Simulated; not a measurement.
# Calculated records

**Zn(0001) / 4.5 Å / 2 layers Pt(111) / 4.5 Å / Zn(0001) under bias**

The cell holds 22 atoms: 20 Zn and 2 Pt. Its edges and angles: a = 2.665 Å, b = 2.665 Å, c = 69.972 Å, α = 90.0°, β = 90.0°, γ = 120.0°. It derives from Zn and Pt. Regions: left lead, 10 atoms (10 Zn); right lead, 10 atoms (10 Zn); film, 2 atoms (2 Pt). Vacuum lies along c.

| Quantity | Value |
| --- | --- |
| method | plane-wave DFT, PBE, PAW files; density and current solved under bias between two reservoirs (Landauer), atoms on ideal sites; PAW set soft_1 |
| program | unnamed code |
| settings of one run | cutoff 420 eV, 8×8×1 k-mesh, Fermi-Dirac occupations, smearing width 0.1 eV, lead face Zn(0001), film Pt(111), film layers 2, gap left 4.5 Å, gap right 4.5 Å, PAW set soft 1 |
| cost | 2 runs, 11 min in all on 4 threads of Arm Neoverse V1, shared host (the runs of this entry) |
| notes | The program’s warnings: xc potential rough in thin density. On every other k-point the current without the probe differs by up to 24 % (at 0.5 V), so the mesh isn’t converged. Spin-orbit coupling is left out, which matters for Pt. |
| conductance at 0 V, with the probe | 9.4e13 S/m² |
| current density at 0.5 V, with the probe | 3.97e13 A/m² |
| voltage drop at 0.5 V, with the probe | 0.470 V |

With the voltage probe the junction passes 4.0e13 A/m² at 0.5 V and has a conductance of 9.4e13 S/m² at 0 V. With 0.075 G0 per surface cell the junction lies between tunnelling and contact.

[Hosts, paths, dates, database ids (printed as entryN), source tags and the programs' standing remarks are cut or masked in the printed files.]
